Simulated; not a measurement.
**Phonons of LaPdAu in the AlB2 type**

Question: is the lattice of LaPdAu in the AlB2 type stable, and if so, what are its coupling constant and resistivity?

Method: DFT PBE, scalar-relativistic, plane waves, PAW; PAW set soft_1.

The structure was built from a prototype and need not be the compound's stable phase.

**1. Set-up**

The structure is hexagonal, space group P-6m2 (No. 187). Conventional cell: a = 4.227 Å, b = 4.227 Å, c = 4.438 Å, α = 90.00°, β = 90.00°, γ = 120.00°. La has 6 Au at 3.30 Å and 6 Pd at 3.30 Å nearest. Nearest to Au lie 3 Pd at 2.44 Å and 6 La at 3.30 Å. Nearest to Pd lie 3 Au at 2.44 Å and 6 La at 3.30 Å. Farther neighbours are not listed.

**2. Rough relaxation**

The start is far from rest, so a relaxation with loose thresholds does the first part.

input.yaml reads:

```yaml
crystal:
  lattice:
    - [4.22673, 0.0, 0.0]
    - [-2.11336, 3.66045, 0.0]
    - [0.0, 0.0, 4.43806]
  atoms:
    - { symbol: La, position: [0.0, 0.0, 0.0] }
    - { symbol: Au, position: [0.33333333, 0.66666667, 0.5] }
    - { symbol: Pd, position: [0.66666667, 0.33333333, 0.5] }
kpoints:
  mp_grid: { grid: [6, 6, 4] }
hamiltonian:
  xc: pbe
  pseudopotentials: { kind: paw, paw: { folder: soft_1 } }
scf:
  occupations: { method: gaussian, width: 0.1 }
output:
  forces: true
  stress: true
  eigenvalues: true
relax:
  adjacent_minimum: "off"
  f_tol: 0.05
  max_steps: 80
  cell: { stress_tol: 0.5 }
```

Run with:

```sh
dft run input.yaml --threads 4 --pin off --max-ram 12288MiB --backend cpu --events-out ev --progress --plain --runs-dir out
```

Numbers of over 12 decimals in the logs are rounded to 6 here.

Output:

```text
The last accepted step is kept in <dir> (removed where the run ends without a failure and the disk answers)
Engine: dft, x86_64-unknown-linux-gnu
Pseudopotentials: kind: paw
Pseudopotential: La, paw, valence charge 11, recommended cutoff 420 eV (normal), soft_1/La.paw
Pseudopotential: Au, paw, valence charge 19, recommended cutoff 420 eV (normal), soft_1/Au.paw
Pseudopotential: Pd, paw, valence charge 18, recommended cutoff 420 eV (normal), soft_1/Pd.paw
Functional definition: PBE
  parameter kappa = 0.804
  parameter beta = 0.066725
  exchange = pbe_x(kappa = kappa, mu = beta*pi^2/3)
  correlation = pbe_c(beta = beta)
Crystal: 3 atoms, lattice volume = 68.664 Å³
Basis set: ecut = 420 eV, 1329 PW (Γ), exchange–correlation on 60×60×60 points (8 copies of the dense FFT grid, shifted against one another)
Bands: 29, of which v1, the nominal top of the filled ones, is band 24 counted from 1 (23 counted from 0)
Symmetry: 12 space group operations
Space group: P-6m2 (ITA 187), of the structure as read, at distance tolerance 4.1e-5 Å
k-points: 21 of 144 (time reversal used)
Non-local potential: La, projectors of the file, l = 0: 3, l = 1: 2, l = 2: 2, l = 3: 3
Non-local potential: Au, projectors of the file, l = 0: 3, l = 1: 2, l = 2: 2, l = 3: 1
Non-local potential: Pd, projectors of the file, l = 0: 2, l = 1: 2, l = 2: 2, l = 3: 1
PAW form: soft (Blöchl's): semilocal exchange-correlation on the pseudo side does not see the compensation charge
PAW one-centre angular grid: La, 590 points (default); XC on 64 Gauss nodes
PAW one-centre angular grid: Au, 590 points (default); XC on 64 Gauss nodes
PAW one-centre angular grid: Pd, 590 points (default); XC on 64 Gauss nodes
Initial density: superposition of atomic densities (chi_scale 0.1, normalization cell, long waves kept (reshape's long-wave potential 0.00 eV rms))
Initial wavefunctions: pseudopotential atomic-orbital guess
Functional: x = pbe(κ = 0.804, μ = 0.219515), c = pbe(β = 0.066725)
SCF iter   1: F=—  HF=-26406.800037 eV  |F-HF|=—  |Δ(HF+E_count)|=         —  Δρ=9.84e-1  dr2=1.23e3  ethr=3.10e-3  ⟨swp⟩=3.2  Hψ=2166  notcnv=0
preconditioner: auto → Kerker (q_TF=auto, 2.570 Å⁻¹)  [metal: Δε(μ)=0.008 eV  Ē_g=5.085 eV  σ=0.100 eV  W_gap=0.05  n_scr=20 (ndim 8)  ℏωp=24.5 eV  f_vac=0.000  D(μ)=22.46/eV (n_scr^D=550)]
SCF iter   2: F=—  HF=-26383.921310 eV  |F-HF|=—  |Δ(HF+E_count)|=    2.29e1  Δρ=4.91e-1  dr2=2.82e2  ethr=3.10e-3  ⟨swp⟩=3.4  Hψ=1703  notcnv=0
SCF iter   3: F=—  HF=-26382.642309 eV  |F-HF|=—  |Δ(HF+E_count)|=    1.28e0  Δρ=4.25e-1  dr2=1.68e2  ethr=3.10e-3  ⟨swp⟩=3.5  Hψ=1411  notcnv=0
SCF iter   4: F=—  HF=-26376.487466 eV  |F-HF|=—  |Δ(HF+E_count)|=    6.15e0  Δρ=5.73e-2  dr2=2.30e0  ethr=3.10e-3  ⟨swp⟩=4.9  Hψ=1804  notcnv=0  defer=1
SCF iter   5: F=—  HF=-26376.034924 eV  |F-HF|=—  |Δ(HF+E_count)|=   4.53e-1  Δρ=2.26e-2  dr2=5.87e-1  ethr=3.10e-3  ⟨swp⟩=5.0  Hψ=1513  notcnv=0  defer=10
SCF iter   6: F=—  HF=-26375.916663 eV  |F-HF|=—  |Δ(HF+E_count)|=   1.18e-1  Δρ=1.04e-2  dr2=1.51e-1  ethr=1.22e-3  ⟨swp⟩=4.3  Hψ=1142  notcnv=0  defer=13
SCF iter   7: F=—  HF=-26375.893076 eV  |F-HF|=—  |Δ(HF+E_count)|=   2.36e-2  Δρ=7.03e-3  dr2=5.78e-2  ethr=3.15e-4  ⟨swp⟩=3.5  Hψ=863  notcnv=0  defer=16
SCF iter   8: F=—  HF=-26375.882379 eV  |F-HF|=—  |Δ(HF+E_count)|=   1.07e-2  Δρ=4.59e-3  dr2=2.27e-2  ethr=1.20e-4  ⟨swp⟩=3.2  Hψ=769  notcnv=0  defer=15
SCF iter   9: F=—  HF=-26375.878216 eV  |F-HF|=—  |Δ(HF+E_count)|=   4.16e-3  Δρ=2.81e-3  dr2=8.07e-3  ethr=4.73e-5  ⟨swp⟩=2.9  Hψ=747  notcnv=0  defer=16
SCF iter  10: F=—  HF=-26375.876499 eV  |F-HF|=—  |Δ(HF+E_count)|=   1.72e-3  Δρ=1.70e-3  dr2=2.91e-3  ethr=1.68e-5  ⟨swp⟩=2.3  Hψ=718  notcnv=0  defer=18
SCF iter  11: F=—  HF=-26375.875627 eV  |F-HF|=—  |Δ(HF+E_count)|=   8.73e-4  Δρ=5.22e-4  dr2=2.46e-4  ethr=6.05e-6  ⟨swp⟩=2.4  Hψ=1079  notcnv=0  defer=18
SCF iter  12: F=—  HF=-26375.875536 eV  |F-HF|=—  |Δ(HF+E_count)|=   9.07e-5  Δρ=4.20e-5  dr2=1.73e-6  ethr=5.13e-7  ⟨swp⟩=2.1  Hψ=1060  notcnv=0  defer=18
SCF iter  13: F=—  HF=-26375.875521 eV  |F-HF|=—  |Δ(HF+E_count)|=   1.45e-5  Δρ=1.48e-5  dr2=1.89e-7  ethr=3.60e-9  ⟨swp⟩=2.2  Hψ=1066  notcnv=0  defer=18
SCF iter  14: F=-26375.875521 eV  HF=-26375.875521 eV  |F-HF|=8.21e-9  |Δ(HF+E_count)|=   8.07e-9  Δρ=4.32e-6  dr2=2.46e-8  ethr=2.08e-10  ⟨swp⟩=11.4  Hψ=3598  notcnv=0
SCF 1 converged in 14 iterations: F = -26375.875521 eV  dr2 = 2.46e-8
  greatest PAW one-centre occupation: 1.000 electrons in one spin orbital (limit 2), on the Au atom at site 1 (counted from 0), in its partial waves of l = 0
relax step   1: F+E_penalty+E_count = -26375.87552146 eV  Δ(F+E_penalty+E_count) = +0.000e0 eV  max|allowed force component| = 6.862e-17 eV/Å  Δτ_max = 0.0000 Å  P = +13.902 GPa  Ω = 68.664 Å³  (14 SCF iters, dr2 threshold 1.00e-7 eV, accepted)
Crystal: 3 atoms, lattice volume = 74.590 Å³
Basis set: ecut = 420 eV, 1497 PW (Γ), exchange–correlation on 60×60×60 points (8 copies of the dense FFT grid, shifted against one another)
Initial density: handed on by an earlier stage of this run
Initial wavefunctions: those handed on with the density
iter 1 solved again at ethr=1.27e-3 eV; its pass at ethr=3.10e-3 eV (dr2=6.10e-1 eV) is discarded
SCF iter   1: F=—  HF=-26376.550410 eV  |F-HF|=—  |Δ(HF+E_count)|=         —  Δρ=1.85e-2  dr2=6.10e-1  ethr=1.27e-3  ⟨swp⟩=1.0  Hψ=4209  notcnv=0
preconditioner: auto → Kerker (q_TF=auto, 2.535 Å⁻¹)  [metal: Δε(μ)=0.034 eV  Ē_g=7.620 eV  σ=0.100 eV  W_gap=0.19  n_scr=20 (ndim 8)  ℏωp=23.5 eV  f_vac=0.000  D(μ)=3.00/eV (n_scr^D=20)]
SCF iter   2: F=—  HF=-26376.452216 eV  |F-HF|=—  |Δ(HF+E_count)|=   9.82e-2  Δρ=8.40e-3  dr2=6.92e-2  ethr=1.27e-3  ⟨swp⟩=3.5  Hψ=1051  notcnv=0  defer=2
SCF iter   3: F=—  HF=-26376.438708 eV  |F-HF|=—  |Δ(HF+E_count)|=   1.35e-2  Δρ=3.77e-3  dr2=2.61e-2  ethr=1.44e-4  ⟨swp⟩=2.2  Hψ=1213  notcnv=0  defer=4
SCF iter   4: F=—  HF=-26376.432712 eV  |F-HF|=—  |Δ(HF+E_count)|=   6.00e-3  Δρ=1.54e-3  dr2=2.31e-3  ethr=5.44e-5  ⟨swp⟩=2.0  Hψ=799  notcnv=0  defer=4
SCF iter   5: F=—  HF=-26376.432083 eV  |F-HF|=—  |Δ(HF+E_count)|=   6.30e-4  Δρ=4.23e-4  dr2=1.54e-4  ethr=4.80e-6  ⟨swp⟩=2.1  Hψ=1024  notcnv=0  defer=4
SCF iter   6: F=—  HF=-26376.432081 eV  |F-HF|=—  |Δ(HF+E_count)|=   2.14e-6  Δρ=9.35e-5  dr2=8.42e-6  ethr=3.22e-7  ⟨swp⟩=2.3  Hψ=1082  notcnv=0  defer=6
SCF iter   7: F=—  HF=-26376.432082 eV  |F-HF|=—  |Δ(HF+E_count)|=   1.33e-6  Δρ=4.11e-5  dr2=1.90e-6  ethr=1.75e-8  ⟨swp⟩=2.1  Hψ=976  notcnv=0  defer=7
[...]
preconditioner: auto → Kerker (q_TF=auto, 2.540 Å⁻¹)  [metal: Δε(μ)=0.019 eV  Ē_g=7.241 eV  σ=0.100 eV  W_gap=0.11  n_scr=20 (ndim 8)  ℏωp=23.7 eV  f_vac=0.000  D(μ)=4.51/eV (n_scr^D=46)]
SCF iter   2: F=—  HF=-26376.617722 eV  |F-HF|=—  |Δ(HF+E_count)|=   4.99e-3  Δρ=3.16e-3  dr2=9.56e-3  ethr=5.03e-5  ⟨swp⟩=2.2  Hψ=721  notcnv=0
SCF iter   3: F=—  HF=-26376.614893 eV  |F-HF|=—  |Δ(HF+E_count)|=   2.83e-3  Δρ=5.73e-4  dr2=3.11e-4  ethr=1.99e-5  ⟨swp⟩=2.0  Hψ=904  notcnv=0
SCF iter   4: F=—  HF=-26376.614909 eV  |F-HF|=—  |Δ(HF+E_count)|=   1.67e-5  Δρ=4.89e-4  dr2=2.35e-4  ethr=6.47e-7  ⟨swp⟩=2.0  Hψ=1090  notcnv=0
SCF iter   5: F=—  HF=-26376.614873 eV  |F-HF|=—  |Δ(HF+E_count)|=   3.60e-5  Δρ=1.40e-4  dr2=2.07e-5  ethr=4.90e-7  ⟨swp⟩=2.0  Hψ=793  notcnv=0
SCF iter   6: F=—  HF=-26376.614871 eV  |F-HF|=—  |Δ(HF+E_count)|=   2.57e-6  Δρ=3.67e-5  dr2=1.31e-6  ethr=4.31e-8  ⟨swp⟩=2.1  Hψ=1049  notcnv=0
SCF iter   7: F=-26376.614871 eV  HF=-26376.614871 eV  |F-HF|=2.36e-8  |Δ(HF+E_count)|=   1.48e-7  Δρ=1.02e-5  dr2=1.08e-7  ethr=6.25e-10  ⟨swp⟩=8.7  Hψ=3459  notcnv=0
SCF 3 converged in 7 iterations: F = -26376.614871 eV  dr2 = 1.08e-7
relax step   3: F+E_penalty+E_count = -26376.61487089 eV  Δ(F+E_penalty+E_count) = -1.828e-1 eV  max|allowed force component| = 2.467e-17 eV/Å  Δτ_max = 0.0000 Å  P = +0.995 GPa  Ω = 73.759 Å³  energy of the carried Pulay correction = -1.286e-3 eV  (7 SCF iters, dr2 threshold 3.00e-7 eV, accepted)
[...]
relax step   4: F+E_penalty+E_count = -26376.75961238 eV  Δ(F+E_penalty+E_count) = -1.447e-1 eV  max|allowed force component| = 1.214e-17 eV/Å  Δτ_max = 0.0000 Å  P = +0.478 GPa  Ω = 72.659 Å³  energy of the carried Pulay correction = -1.130e-3 eV  (8 SCF iters, dr2 threshold 3.00e-7 eV, accepted)
[...]
relax step   5: F+E_penalty+E_count = -26376.78898269 eV  Δ(F+E_penalty+E_count) = -2.937e-2 eV  max|allowed force component| = 1.542e-17 eV/Å  Δτ_max = 0.0000 Å  P = +0.217 GPa  Ω = 71.191 Å³  energy of the carried Pulay correction = -8.850e-4 eV  (8 SCF iters, dr2 threshold 3.00e-7 eV, accepted)
[...]
relax step   6: F+E_penalty+E_count = -26376.79019380 eV  Δ(F+E_penalty+E_count) = -1.211e-3 eV  max|allowed force component| = 1.079e-17 eV/Å  Δτ_max = 0.0000 Å  P = -0.731 GPa  Ω = 72.361 Å³  energy of the carried Pulay correction = -1.128e-3 eV  (7 SCF iters, dr2 threshold 3.00e-7 eV, accepted)
[...]
relax step   7: F+E_penalty+E_count = -26376.79174705 eV  Δ(F+E_penalty+E_count) = -1.553e-3 eV  max|allowed force component| = 6.168e-18 eV/Å  Δτ_max = 0.0000 Å  P = -0.049 GPa  Ω = 71.824 Å³  energy of the carried Pulay correction = -1.008e-3 eV  (6 SCF iters, dr2 threshold 3.00e-7 eV, accepted)
Basis set: ecut = 420 eV, 1387 PW (Γ), exchange–correlation on 64×64×54 points (8 copies of the dense FFT grid, shifted against one another)
Initial wavefunctions: pseudopotential atomic-orbital guess (no wavefunctions were taken with the density)
iter 1 solved again at ethr=2.38e-7 eV; its pass at ethr=3.10e-3 eV (dr2=1.14e-4 eV) is discarded
SCF iter   1: F=—  HF=-26376.784823 eV  |F-HF|=—  |Δ(HF+E_count)|=         —  Δρ=2.20e-3  dr2=1.08e-4  ethr=2.38e-7  ⟨swp⟩=3.7  Hψ=4031  notcnv=0
preconditioner: auto → Kerker (q_TF=auto, 2.551 Å⁻¹)  [metal: Δε(μ)=0.005 eV  Ē_g=7.300 eV  σ=0.100 eV  W_gap=0.03  n_scr=20 (ndim 8)  ℏωp=24.0 eV  f_vac=0.000  D(μ)=2.96/eV (n_scr^D=26)]
SCF iter   2: F=—  HF=-26376.793142 eV  |F-HF|=—  |Δ(HF+E_count)|=   8.32e-3  Δρ=1.12e-3  dr2=3.73e-5  ethr=2.25e-7  ⟨swp⟩=2.0  Hψ=878  notcnv=0
SCF iter   3: F=—  HF=-26376.795596 eV  |F-HF|=—  |Δ(HF+E_count)|=   2.45e-3  Δρ=4.09e-4  dr2=5.13e-6  ethr=7.76e-8  ⟨swp⟩=2.0  Hψ=743  notcnv=0
SCF iter   4: F=—  HF=-26376.795942 eV  |F-HF|=—  |Δ(HF+E_count)|=   3.46e-4  Δρ=2.23e-5  dr2=1.72e-7  ethr=1.07e-8  ⟨swp⟩=2.0  Hψ=1004  notcnv=0
SCF iter   5: F=—  HF=-26376.795954 eV  |F-HF|=—  |Δ(HF+E_count)|=   1.26e-5  Δρ=6.05e-6  dr2=4.37e-8  ethr=3.59e-10  ⟨swp⟩=2.0  Hψ=1078  notcnv=0
SCF iter   6: F=—  HF=-26376.795955 eV  |F-HF|=—  |Δ(HF+E_count)|=   4.25e-9  Δρ=2.88e-6  dr2=1.20e-8  ethr=9.10e-11  ⟨swp⟩=2.0  Hψ=951  notcnv=0
SCF iter   7: F=-26376.795955 eV  HF=-26376.795955 eV  |F-HF|=1.13e-9  |Δ(HF+E_count)|=  8.15e-10  Δρ=1.17e-6  dr2=1.66e-9  ethr=6.25e-12  ⟨swp⟩=3.6  Hψ=2491  notcnv=0
SCF 8 converged in 7 iterations: F = -26376.795955 eV  dr2 = 1.66e-9
relax step   8: F+E_penalty+E_count = -26376.79595450 eV  Δ(F+E_penalty+E_count) = -4.207e-3 eV  max|allowed force component| = 8.288e-18 eV/Å  Δτ_max = 0.0000 Å  P = +0.089 GPa  Ω = 71.824 Å³  stress off target by 1.39e-1 GPa  SCF on the basis re-selected at this cell (its energy is not comparable with the rows above)  (7 SCF iters)
basis re-selected at this cell: Δ(F+E_penalty+E_count) = -4.207e-3 eV, ΔP = +0.138 GPa vs the last step (what re-selecting the basis moved, of the pressure what is left beyond the Pulay correction that the steps carried, after the strain that the cell walked since its last selection, with what the two solves' SCF thresholds leave and, on support functions, any second-order correction that the steps lacked; it is no measure of the basis error at this ecutwfc). The dense FFT grid was sized anew with the basis: this SCF ran on 32×32×27 points, the steps before it on 30×30×30, so part of this shift can come from that change (see relax.cell in the input reference). [rest of the remark cut]
SCF converged after 7 iterations
Free energy (F): -26376.795955 eV
Harris-Foulkes:  -26376.795955 eV  (|F-HF|=1.13e-9)
Internal energy: -26376.781069 eV  (E = F + TS)
E sigma→0 (E₀):  -26376.788512 eV
Entropy (-TS):   -0.014886 eV (-4.962 meV/atom)
Fermi energy:    14.659775 eV
--- Per-component energies (eV) ---
  E_band       = -568.098610
  E_kinetic    = 1214.005794
  E_local      = -5418.508490  (includes V_loc(G=0)·N_el)
  E_nonlocal   = 554.197943
  E_hartree    = 2281.343705
  E_xc         = -497.136801
  E_vxc        = -582.084988  (∫ρ·V_xc dr)
  E_paw        = -18959.853776  (= ΣΔE_a)
  E_vpaw       = -898.400629  (= ΣTr[D̂ρ^β])
  E_aug_tail   = 0.001800  (compensation charges beyond the density's cutoff)
  E_ewald      = -5550.831243
  E_smearing   = -0.014886  (= −TS)
  E_closure    = 0.000000  (closes the sum)
  Σ components = -26376.795955   (vs F -26376.795955, Δ=0.00e0)
--- Forces (eV/Å), atoms counted from 1 ---
  atom   1  La    -0.00000000    -0.00000000     0.00000000
  atom   2  Au     0.00000000     0.00000000     0.00000000
  atom   3  Pd     0.00000000    -0.00000000     0.00000000
  max |Σ_I F_I| component: 4.05e-18 eV/Å
--- Stress (GPa, compression-positive) ---
        0.139150      -0.000000       0.000000
       -0.000000       0.139150       0.000000
        0.000000       0.000000      -0.011292
  P = ⅓ Tr σ = 0.0890 GPa (0.890 kbar)
--- Band table (eV; the first three rows and the last of 21) ---
  k-point 0: bands = [... 20 lower, 11.8521, 12.3447, 12.3447, 14.9450, 14.9450, 15.3791, 16.1624, 16.2313, ... 1 higher]
  k-point 1: bands = [... 20 lower, 12.2806, 12.3879, 12.3879, 15.4981, 15.6478, 15.6478, 15.9858, 16.1200, ... 1 higher]
  k-point 2: bands = [... 20 lower, 12.3679, 12.3679, 12.4760, 13.2772, 15.9832, 15.9832, 16.0406, 16.2065, ... 1 higher]
  k-point 20: bands = [... 20 lower, 12.3345, 12.5175, 13.2943, 13.3980, 14.8223, 15.1757, 16.1181, 16.3158, ... 1 higher]
--- Relaxed structure (7 steps of the walk, 7 accepted, 1 SCFs on fresh bases) ---
  F+E_penalty+E_count = -26376.79595450 eV   max|allowed force component| = 8.288e-18 eV/Å   (the final SCF, on the basis selected at the relaxed cell)
  cell:  # Å, volume = 71.8236 Å³
    - [4.679110, -3.195717851065438e-6, 0.0]
    - [-2.339552, 4.052229, 0.0]
    - [0.0, 0.0, 3.787999]
  atoms:
    - { symbol: La, position: [0, 0, 0.0] }
    - { symbol: Au, position: [0.333333, 0.666667, 0.500000] }
    - { symbol: Pd, position: [0.666667, 0.333333, 0.500000] }
```

Wall time 16 s (4 threads of Intel Xeon Platinum 8488C (Sapphire Rapids), shared host); peak memory 0.55 GiB.

Relaxation path:

```csv
step,energy less that of the first step (eV),largest force component (eV/Å),pressure (GPa),volume (Å³)
1,0.0000,0.0000,13.90,68.66
2,-0.5566,0.0000,1.87,74.59
3,-0.7393,0.0000,0.99,73.76
4,-0.8841,0.0000,0.48,72.66
5,-0.9135,0.0000,0.22,71.19
6,-0.9147,0.0000,-0.73,72.36
7,-0.9162,0.0000,-0.05,71.82
8*,-0.9204,0.0000,0.09,71.82
```

Relaxation steps marked * repeat the geometry before them on a plane-wave basis chosen anew for their cell, so energy and pressure can jump there.

Forces are held to the 12 operations that the run works with; a distortion that breaks them can't arise in this run.

```csv
cell as run,before,after,change
a (Å),4.227,4.679,+10.7 %
b (Å),4.227,4.679,+10.7 %
c (Å),4.438,3.788,-14.6 %
volume (Å³/atom),22.89,23.94,+4.6 %
```

Final coordinates:

```xyz
3
Lattice="4.6791 0.0000 0.0000 -2.3396 4.0522 0.0000 0.0000 0.0000 3.7880" Properties=species:S:1:pos:R:3 pbc="T T T"
La    0.0000    0.0000    0.0000
Au    0.0000    2.7015    1.8940
Pd    2.3396    1.3507    1.8940
```

This step gave:

| Quantity | Value |
| --- | --- |
| pressure | 0.08900 GPa |
| volume per atom | 23.94 Å³/atom |
| metallic on mesh | yes |
| gap on the k-mesh | 0 eV |

The largest force is now zero by symmetry and the largest stress component 0.14 GPa.

**3. Relaxing cell and atoms**

The structure is brought to rest under this functional.

input.yaml, the sections that differ from step 2:

```yaml
crystal:
  lattice:
    - [4.6791097136, -3.1957e-06, 0.0]
    - [-2.3395520892, 4.052229477, 0.0]
    - [0.0, 0.0, 3.7879992436]
  atoms:
    - { symbol: La, position: [0.0, 0.0, 0.0] }
    - { symbol: Au, position: [0.3333333333, 0.6666666667, 0.5] }
    - { symbol: Pd, position: [0.6666666667, 0.3333333333, 0.5] }
kpoints:
  mp_grid: { grid: [9, 9, 8] }
relax:
  adjacent_minimum: "off"
  f_tol: 0.005
  max_steps: 80
  cell: { stress_tol: 0.05 }
# hamiltonian, scf, output: as in step 2
```

Output:

```text
[the first part of the log is left out]
  E_vxc        = -582.173995  (∫ρ·V_xc dr)
  E_paw        = -18959.739331  (= ΣΔE_a)
  E_vpaw       = -898.245826  (= ΣTr[D̂ρ^β])
  E_aug_tail   = 0.001799  (compensation charges beyond the density's cutoff)
  E_ewald      = -5559.215780
  E_smearing   = -0.006888  (= −TS)
  E_closure    = -0.000000  (closes the sum)
  Σ components = -26376.830227   (vs F -26376.830227, Δ=0.00e0)
[...]
--- Stress (GPa, compression-positive) ---
        0.030737      -0.000000       0.000000
       -0.000000       0.030737       0.000000
        0.000000       0.000000       0.004953
  P = ⅓ Tr σ = 0.0221 GPa (0.221 kbar)
--- Band table (eV; the first three rows and the last of 60) ---
[...]
--- Relaxed structure (2 steps of the walk, 2 accepted, 1 SCFs on fresh bases) ---
[...]
cell:  # Å, volume = 71.6327 Å³
    - [4.683824, -3.1989445340260102e-6, 0.0]
    - [-2.341909, 4.056312, 0.0]
    - [0.0, 0.0, 3.770333]
  atoms:
    - { symbol: La, position: [0, 0, 0.0] }
    - { symbol: Au, position: [0.333333, 0.666667, 0.500000] }
    - { symbol: Pd, position: [0.666667, 0.333333, 0.500000] }
```

Wall time 17 s (4 threads); peak memory 0.64 GiB; 65 s of CPU time.

Relaxation path:

```csv
step,energy less that of the first step (eV),largest force component (eV/Å),pressure (GPa),volume (Å³)
1,0.0000,0.0000,-0.06,71.82
2,-0.0004,0.0000,0.02,71.63
3,-0.0003,0.0000,0.02,71.63
```

The log counts 1 steps on a newly chosen plane-wave basis, not all of them marked here; energy and pressure can jump at such steps.

```csv
"conventional cell, symmetrised",before,after,change
a (Å),4.679,4.684,+0.1 %
b (Å),4.679,4.684,+0.1 %
c (Å),3.788,3.770,-0.5 %
volume (Å³/atom),23.94,23.88,-0.3 %
```

Final coordinates:

```
La Au Pd
1.0
     4.68382    0.00000    0.00000
    -2.34191    4.05631    0.00000
     0.00000    0.00000    3.77033
La Au Pd
1 1 1
Direct
  0.00000 0.00000 0.00000
  0.33333 0.66667 0.50000
  0.66667 0.33333 0.50000
```

This step gave:

- pressure: 0.02214 GPa
- volume per atom: 23.88 Å³/atom

The largest force is now zero by symmetry and the largest stress component 0.031 GPa.

(Part 1 of 3 ends here.)

[Logs are printed without paths, hosts, clocks, repeated set-up lines and the standing remarks that a program may print on its own settings, such as how far it seeks lower states.]

[Hosts, paths, dates, database ids (printed as entryN), source tags and the programs' standing remarks are cut or masked in the printed files.]
